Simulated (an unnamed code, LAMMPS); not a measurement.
# Charge trapping in a frame of liquid Na2CO3 from 1100 K (108 atoms), part 2 of 5

Aim: add and remove one electron in a frame of liquid Na2CO3 from 1100 K (108 atoms), with atoms held and relaxed, and read trapping energy and localisation.

unnamed code; Kohn-Sham DFT, r2SCAN, PAW (set soft_2), plane waves.

The cell: 18 C, 54 O and 36 Na. The starting topology of bonds comes from the classical model. Only the Γ point is sampled, in a cell whose shortest periodic width is 12 Å. The liquid is relaxed first.

So far. Step 2 (Single point at the start): The r.m.s. force at the start is 2.5 eV/Å. Step 3 (Relaxation): The relaxation converged after 44 steps, 25.1 eV below its start, with a largest force component of 0.031 eV/Å.

### 4. Single point at the relaxed geometry

One more single point at the end of the walk gives the fuller output and checks the residual forces.

File input.yaml:

```yaml
crystal:
  lattice:
    - [11.6842, 0.0, 0.0]
    - [0.0, 11.6842, 0.0]
    - [0.0, 0.0, 11.6842]
  atoms:
    - { symbol: C, position: [0.75338, 0.59059, 0.26839] }
    - { symbol: O, position: [0.77288, 0.49835, 0.20882] }
    - { symbol: O, position: [0.66873, 0.59323, 0.33832] }
    - { symbol: O, position: [0.82191, 0.6767, 0.25897] }
    - { symbol: C, position: [0.68753, 0.2566, 0.49598] }
    - { symbol: O, position: [0.77917, 0.29284, 0.54677] }
    [... 96 atom lines left out ...]
    - { symbol: Na, position: [0.72842, 0.48352, 0.01003] }
    - { symbol: Na, position: [0.77096, 0.12999, 0.00613] }
    - { symbol: Na, position: [0.81701, 0.30704, 0.19589] }
    - { symbol: Na, position: [0.73654, 0.49503, 0.50253] }
    - { symbol: Na, position: [0.10889, 0.08495, 0.29236] }
    - { symbol: Na, position: [0.21459, 0.06414, 0.5887] }
kpoints:
  mp_grid: { grid: [1, 1, 1] }
hamiltonian:
  xc: r2scan
scf:
  occupations: { method: fixed }
output:
  forces: true
  stress: true
  populations: true
  dos:
    method: { smearing: { sigma: 0.1 } }
    de: 0.1
    projected: { site_lists: { C: [C], Na: [Na], O: [O] } }
  eigenvalues: true
  write_density: true
  write_potential: true
  volumetric_format: npy
```

The run is started by

```
> dft run input.yaml --threads 8 --pin off --max-ram 15872MiB --backend cpu --events-out ev --progress --plain --runs-dir out
```

Numbers of over 12 decimals in the logs are rounded to 6 here.

The log of the run:

```text
[...]
Crystal: 108 atoms, lattice volume = 1595.133 Å³
Basis set: ecut = 500 eV, 40483 PW (Γ), exchange–correlation on 360×360×360 points (64 copies of the dense FFT grid, shifted against one another)
Bands: 468, of which v1, the nominal top of the filled ones, is band 360 counted from 1 (359 counted from 0)
Symmetry: 1 space group operations
[...]
k-points: 1
[...]
SCF iter   1: F=—  HF=-88876.250208 eV  |F-HF|=—  |Δ(HF+E_count)|=         —  Δρ=9.76e-3  dr2=1.13e0  dr2_τ=8.75e0  ethr=1.77e-3  ⟨swp⟩=5.0  Hψ=1422  notcnv=0  defer=106
[...]
SCF iter  10: F=-88877.657292 eV  HF=-88877.657292 eV  |F-HF|=3.69e-8  |Δ(HF+E_count)|=   9.53e-8  Δρ=1.05e-6  dr2=1.91e-8  dr2_τ=2.01e-9  ethr=1.39e-11  ⟨swp⟩=9.0  Hψ=2881  notcnv=0
SCF 1 converged in 10 iterations: F = -88877.657292 eV  dr2 = 1.91e-8
[...]
WARN: The input density's exchange-correlation potential varies sharply where the density is thin. Do not read a vacuum level from v_tot or v_xc, or from such a field of the output density. On a cell that repeats whose density bears no net charge and no dipole along the vacuum's axis use v_es (v_loc + v_h of the components); [...]
SCF converged after 10 iterations
Free energy (F): -88877.657292 eV
[...]
Internal energy: -88877.657292 eV  (E = F + TS)
E sigma→0 (E₀):  -88877.657292 eV
Fermi energy:    1.707394 eV
[...]
--- Forces (eV/Å), atoms counted from 1 ---
  atom   1  C      0.00378835    -0.01354637    -0.00978601
  atom   2  O     -0.00255707     0.00863185     0.00872246
  atom   3  O     -0.00347045     0.00343940     0.00977951
  atom   4  O      0.00097334     0.00067663     0.00029631
  atom   5  C      0.00597658     0.00006908     0.00105855
  atom   6  O     -0.00159842    -0.00263139     0.00363196
  atom   7  O      0.00218238    -0.00193723    -0.00018541
  atom   8  O     -0.00490595     0.00890838    -0.00255082
  atom   9  C      0.00854864     0.00561745     0.00493711
  atom  10  O     -0.00217857    -0.00278363    -0.00149009
  atom  11  O     -0.00223538    -0.00677355    -0.00278670
  atom  12  O     -0.00179225    -0.00650335    -0.00289809
  atom  13  C     -0.01374839     0.01453011     0.00611570
  atom  14  O     -0.00443455    -0.00341891    -0.00499870
[...]
atom 107  Na    -0.00445665     0.00579234    -0.00293474
  atom 108  Na     0.00042568     0.00394970     0.00288436
  max |Σ_I F_I| component: 4.91e-4 eV/Å
--- Stress (GPa, compression-positive) ---
       -2.270151       0.245598       0.232125
        0.245597      -2.428887      -0.330150
        0.232125      -0.330150      -1.518153
  P = ⅓ Tr σ = -2.0724 GPa (-20.724 kbar)
--- Band table (eV) ---
[...]
--- Löwdin populations: 108 sites ---
  site symbol       q [e]
     0      C      3.2903
     1      O      6.7064
     2      O      6.6639
[...]
107     Na      8.1953
  spilling = 0.006318 (of n_electrons = 720.000000)
```

Wall time 38 s (8 threads of AMD EPYC 7B13 (Zen 3), shared host); peak memory 4.8 GiB; 4.6 min of CPU time.

The program notes that the exchange-correlation potential is rough where the density is thin.

The run gave:

* free energy: -88877.6573 eV
* free energy per atom: -822.9413 eV/atom
* SCF cycles: 10
* pressure: -2.072 GPa
* r.m.s. force component: 0.00595 eV/Å
* longest force: 0.04247 eV/Å
* Fermi energy: 1.707 eV
* gap (highest filled to lowest empty level): 3.714 eV
* spilling of the projection: 0.006318

Löwdin charges by element and coordination (they lack the spilled electrons, 0.042 e an atom on average):

```
element  coordination  atoms  mean charge (e)  spread   least    most
      C           all     18            0.697  0.0157   0.666   0.723
     Na           all     36            0.801  0.0118   0.780    0.83
     Na             4      5            0.815  0.0068   0.803   0.821
     Na             5     16            0.803  0.0078   0.790   0.819
     Na             6     14            0.795  0.0121   0.780    0.83
     Na             7      1            0.784       0   0.784   0.784
      O           all     54           -0.682  0.0159  -0.722  -0.645
      O             4     29           -0.678  0.0125  -0.704  -0.650
      O             5     21           -0.686   0.017  -0.716  -0.645
      O             6      4           -0.693  0.0211  -0.722  -0.669
```

Density of states as counts of states in windows of 1 eV (from the Fermi level), total and the larger projections:

| from (eV) | to (eV) | total | O p | C p | O s |
| --- | --- | --- | --- | --- | --- |
| -14 | -9 | 0.0 | 0.0 | 0.0 | 0.0 |
| -9 | -8 | 8.6 | 4.8 | 0.0 | 2.3 |
| -8 | -7 | 27.4 | 15.2 | 0.1 | 7.8 |
| -7 | -6 | 46.6 | 30.8 | 9.1 | 5.1 |
| -6 | -5 | 61.4 | 39.1 | 15.8 | 5.3 |
| -5 | -3 | 0.0 | 0.0 | 0.0 | 0.0 |
| -3 | -2 | 47.6 | 44.7 | 0.1 | 0.2 |
| -2 | -1 | 96.4 | 94.1 | 0.1 | 0.1 |
| -1 | 0 | 34.1 | 33.7 | 0.0 | 0.0 |
| 0 | 1 | 1.9 | 1.9 | 0.0 | 0.0 |
| 1 | 3 | 0.0 | 0.0 | 0.0 | 0.0 |
| 3 | 4 | 2.0 | 0.0 | 0.0 | 0.4 |
| 4 | 5 | 4.7 | 0.2 | 0.1 | 0.4 |

With fixed occupations the program's Fermi level is the highest filled level; weight inside the gap is the broadening of levels at its edges.

Between -26 and -14 eV lie 324 more states.

The stored curve holds about 648 of the 720 electrons; the rest, give or take the few that broadening carries across the Fermi level, lie in deeper levels below its range.

The levels nearest the highest filled one (over half full), pooled over k-points and spins:

| level less the highest filled one (eV) | occupation |
| --- | --- |
| -0.236 | 2 |
| -0.203 | 2 |
| -0.179 | 2 |
| -0.144 | 2 |
| -0.115 | 2 |
| 0 | 2 |
| 3.71 | 0 |
| 4.74 | 0 |
| 4.92 | 0 |
| 4.96 | 0 |
| 5.04 | 0 |
| 5.21 | 0 |

Electrostatic potential energy in the ac plane at fractional y = 0.063, with atoms of O and C and Na within 0.2 Å of it. With pseudopotentials it is smooth inside the atoms' cores, unlike the true potential.

Ten even steps from '0' (-45 eV) to '9' (7 eV), each cell a mean:
```
999999887411599999999998888899999
999999999977999999999999999999999
999999999999999999999999999999989
899999999999999999999999999998546
789999999999999999999999999985002
899999999999999999999999999986214
999999999999999998899999999998888
999999888999999875578999999999999
569998536899999840038999999999998
569995001799999851158999998789998
999997314899889988789999984248999
999999888997214999999999973037999
999999999986104999999999987778999
999999998851148999999999999999999
999999998730048999999999999999999
997568999975324899888899999987689
984005899998301699866899998522589
985226899999745899877899997200489
998888999999999999999999954423689
999999999999999999999999965788999
999962379999999999999999999999999
999940048999999999999999999999999
999984456777999999999999888999999
999998744301599999999998877899999
```
Columns run along a (11.7 Å; values clipped at the 3rd and 97th percentile), rows up along c (11.7 Å). Atoms in or near the plane, at fractional coordinates: O at (0.33, 0.99), O at (0.17, 0.10), O at (0.39, 0.49), O at (0.41, 0.30), C at (0.87, 0.26), Na at (0.54, 0.63), Na at (0.94, 0.79), Na at (0.21, 0.59).

Valence density in the ac plane at fractional y = 0.063, with atoms of O and C and Na within 0.2 Å of it. It is the smooth field of the valence electrons, not physical close to the nuclei.

Ten steps, logarithmic in the rise over the least value, from '0' (0 e/Å³) to '9' (16 e/Å³), each cell a mean:
```
000001123577520000000000111000000
000000011344310000000000000000000
000000000011000000000000000000000
000000000000000000000000000002564
200000000000000000000000000005897
100000000000000000000000000004786
100000000000000000000000000000221
332100000000000035530000000000012
553102564100000169962000000000124
553115998300110158851000001210124
321103786212343112210010026762012
000000121124776310001111136862000
000000011125776310001111012321000
000000123345553100000010000001110
000001234444543100000000000013331
113542122234565310122100000134542
026985101113677521244200012345431
015774100012565310122100234555421
001221000001222100000001355544310
000123321000000000000001355432100
001256642000000000000000122210000
001367763111000000000000000000000
000245554444310000000000011000000
000012344677520000000000122100000
```
Columns run along a (11.7 Å), rows up along c (11.7 Å). Atoms in or near the plane, at fractional coordinates: O at (0.33, 0.99), O at (0.17, 0.10), O at (0.39, 0.49), O at (0.41, 0.30), C at (0.87, 0.26), Na at (0.54, 0.63), Na at (0.94, 0.79), Na at (0.21, 0.59).

The highest filled and lowest empty levels differ by 3.71 eV (at Γ alone); a semilocal functional tends to put such gaps too low. In a disordered cell it changes from sample to sample and from frame to frame. Mean Löwdin charges: C +0.70, Na +0.80, O -0.68 e (they miss 0.63 % of the electrons, so they add up to more than the cell's charge).

### 5. An extra electron, atoms held

The electron count changes by one with the atoms held: a vertical process, on a uniform background, with spin and a narrow Fermi–Dirac smearing. Its energy against the neutral cell hangs on the program's zero of potential.

input.yaml, the sections that differ from step 4:

```yaml
crystal:
  lattice:
    - [11.6842, 0.0, 0.0]
    - [0.0, 11.6842, 0.0]
    - [0.0, 0.0, 11.6842]
  atoms:
    [... the 108 atom lines of step 4 ...]
total_charge: -1
scf:
  occupations: { method: fermi_dirac, width: 0.01 }
  lower_state_search: "off"
magnetization:
  spin_polarized: true
  initial_magnetization: 1
# kpoints, hamiltonian, output: as in step 4
```

The log of the run:

```text
[...]
Crystal: 108 atoms, lattice volume = 1595.133 Å³
Basis set: ecut = 500 eV, 40483 PW (Γ), exchange–correlation on 360×360×360 points (64 copies of the dense FFT grid, shifted against one another)
Bands: 469, of which v1, the nominal top of the filled ones, is band 361 counted from 1 (360 counted from 0)
Symmetry: 1 space group operations
[...]
k-points: 1
[...]
Starting moments: Σ|m| = 1 μB on 108 of 108 sites
[...]
SCF iter   1: F=-88830.142927 eV  HF=-88910.786857 eV  |F-HF|=8.06e1  |Δ(HF+E_count)|=         —  Δρ=4.59e-2 (↑4.49e-2 ↓4.59e-2)  dr2=1.17e2  dr2_τ=1.86e0  dr2_m=9.20e-3  M=1.000 μB ∫|m|=1.005 μB  β_m=1.00  ethr=3.10e-3  ⟨swp⟩=6.0  Hψ=3518  notcnv=0  defer=6
[...]
spin=Collinear: Resta preconditioning applied to the charge; magnetization (m = ρ↑ − ρ↓) channel mixes plain (no charge-response kernel on spin).
SCF iter   2: F=-88857.420713 eV  HF=-88886.237786 eV  |F-HF|=2.88e1  |Δ(HF+E_count)|=         —  Δρ=2.92e-2 (↑2.91e-2 ↓2.92e-2)  dr2=5.04e1  dr2_τ=4.87e-1  dr2_m=1.45e-4  M=0.996 μB ∫|m|=1.021 μB  β_m=0.30  ethr=3.10e-3  ⟨swp⟩=2.0  Hψ=1822  notcnv=0  defer=204
[...]
SCF iter   7: F=-88872.331616 eV  HF=-88872.316793 eV  |F-HF|=1.48e-2  |Δ(HF+E_count)|=   4.38e-2  Δρ=6.75e-4 (↑6.70e-4 ↓6.75e-4)  dr2=1.75e-2  dr2_τ=5.07e-4  dr2_m=1.42e-4  M=0.997 μB ∫|m|=1.027 μB  β_m=1.20  ethr=8.16e-6  ⟨swp⟩=3.0  Hψ=1052  notcnv=0  defer=204
[...]
spin-set hold released at iteration 7 (site moments contracting): the magnetisation degrees of freedom join the quasi-Newton model from the next iteration; the mixer history was flushed
SCF iter   8: F=-88872.333428 eV  HF=-88872.323403 eV  |F-HF|=1.00e-2  |Δ(HF+E_count)|=   6.61e-3  Δρ=4.92e-4 (↑4.92e-4 ↓4.79e-4)  dr2=1.24e-2  dr2_τ=2.32e-4  dr2_m=1.25e-5  M=0.998 μB ∫|m|=1.035 μB  β_m=1.20  ethr=2.42e-6  ⟨swp⟩=3.5  Hψ=1171  notcnv=0  defer=204  κ⁻¹=1.0e0(r=1)
SCF iter   9: F=-88872.333802 eV  HF=-88872.328413 eV  |F-HF|=5.39e-3  |Δ(HF+E_count)|=   5.01e-3  Δρ=2.72e-4 (↑2.64e-4 ↓2.72e-4)  dr2=6.62e-3  dr2_τ=7.30e-5  dr2_m=4.55e-6  M=1.000 μB ∫|m|=1.038 μB  β_m=1.05  ethr=1.72e-6  ⟨swp⟩=4.0  Hψ=1399  notcnv=0  defer=204  κ⁻¹=1.4e-1(r=2)
[...]
SCF iter  18: F=-88872.336109 eV  HF=-88872.336109 eV  |F-HF|=6.26e-8  |Δ(HF+E_count)|=   5.16e-7  Δρ=1.37e-6 (↑1.33e-6 ↓1.37e-6)  dr2=1.17e-7  dr2_τ=1.76e-9  dr2_m=9.29e-10  M=0.998 μB ∫|m|=1.037 μB  β_m=1.20  ethr=1.39e-11  ⟨swp⟩=20.5  Hψ=8257  notcnv=0  κ⁻¹=3.8e-5(r=8)
SCF iter  19: F=-88872.336109 eV  HF=-88872.336109 eV  |F-HF|=2.83e-8  |Δ(HF+E_count)|=   4.85e-9  Δρ=6.44e-7 (↑6.44e-7 ↓6.09e-7)  dr2=3.29e-8  dr2_τ=4.19e-10  dr2_m=5.55e-10  M=0.998 μB ∫|m|=1.037 μB  ethr=1.39e-11  ⟨swp⟩=9.0  Hψ=5612  notcnv=0
SCF 1 converged in 19 iterations: F = -88872.336109 eV  dr2 = 3.29e-8
[...]
this state was not tested for a lower state beside it, because the mixer in use, unlike msr1, does not test its closes by its own steps (another_mixer; see scf.mixing.algorithm and scf.lower_state_search)
SCF converged after 19 iterations
Magnetization: 0.9977 μB (360.9989 up, 360.0011 down)
Absolute magnetization: 1.0393 μB (∫|ρ↑−ρ↓|, with the PAW one-centre terms)
[...]
Per-site moments (μB) at R_I (Å): [(0.000176774, 0.529355), (0.0009255, 0.537504), (0.000429404, 0.529355), (0.000534921, 0.532357), (0.000298698, 0.532304), [...]
Free energy (F): -88872.336109 eV
[...]
Internal energy: -88872.335934 eV  (E = F + TS)
E sigma→0 (E₀):  -88872.336022 eV
Entropy (-TS):   -0.000175 eV (-0.002 meV/atom)
Fermi energy:    5.305379 eV
[...]
Σ components = -88872.336109   (vs F -88872.336109, Δ=0.00e0)
--- Forces (eV/Å), atoms counted from 1 ---
  atom   1  C      0.00209729    -0.05036571    -0.04594669
  atom   2  O      0.00378344     0.05756112     0.03964698
  atom   3  O     -0.01141727     0.01374241     0.02047547
  atom   4  O      0.02434687     0.00547970     0.01607657
[...]
atom 108  Na     0.00461239     0.03495396     0.07945748
  max |Σ_I F_I| component: 4.66e-4 eV/Å
--- Stress (GPa, compression-positive) ---
       -2.387143       0.223918       0.251310
        0.223918      -2.521501      -0.319611
        0.251310      -0.319612      -1.630874
  P = ⅓ Tr σ = -2.1798 GPa (-21.798 kbar)
--- Band table (eV) ---
[...]
--- Löwdin populations: 108 sites ---
  site symbol       q [e]    m [muB]
     0      C      3.2917     0.0007
     1      O      6.7070     0.0023
     2      O      6.6665     0.0015
[...]
107     Na      8.2327     0.0377
  spilling = 0.006399 (of n_electrons = 721.000000)
```

The job ended after 2.1 min (8 threads; peak memory 7.1 GiB).

The program notes that the stability of the SCF solution was not settled.

An extra electron, atoms held: the energy stands 5.32 eV above that of the reference, with a moment of 1.00 μB.

The levels nearest the highest filled one (over half full), pooled over k-points and spins:

| level less the highest filled one (eV) | occupation |
| --- | --- |
| -3.64 | 1 |
| -3.61 | 1 |
| -3.60 | 1 |
| 0 | 0.999 |
| 0.136 | 0.001 |
| 0.876 | 0 |
| 1.18 | 0 |
| 1.24 | 0 |

Spin density in the ac plane at fractional y = 0.063, with atoms of O and C and Na within 0.2 Å of it.

Ten even steps from '0' (-0.37 × 1e-3 e/Å³) to '9' (8.00 × 1e-3 e/Å³), each cell a mean:
```
222211110039301234578887421111112
222222211000001235689998643211112
233222221111112345789999753211112
233332222222223345678888654321001
123333332222233344566766544321120
122223333333333334445544443321010
111222333333322222333333333322110
000112222222222211112222222222100
320011111122111101201111112221100
210000110011100000000111111111100
000010000000000000000000000001100
011111100000121000000000000000110
111111000000110000000000000000111
111111000000000000000001111100000
111110000001000000111111111100000
010000000000010000001111111100000
000000000000022000000111111210000
110000000000011000000111000100011
111000000000000001111110000001111
111000000010000111111110001001111
111001000011111111122211000001112
111004300000011112223322111111122
211001100000001122344443211111122
221100000005200123456665311111122
```
Columns run along a (11.7 Å), rows up along c (11.7 Å). Atoms in or near the plane, at fractional coordinates: O at (0.33, 0.99), O at (0.17, 0.10), O at (0.39, 0.49), O at (0.41, 0.30), C at (0.87, 0.26), Na at (0.54, 0.63), Na at (0.94, 0.79), Na at (0.21, 0.59).

[end of part 2 of 5]

[Logs are printed without paths, hosts, clocks, repeated set-up lines and the standing remarks that a program may print on its own settings, such as how far it seeks lower states.]

[Hosts, paths, dates, database ids (printed as entryN), source tags and the programs' standing remarks are cut or masked in the printed files.]
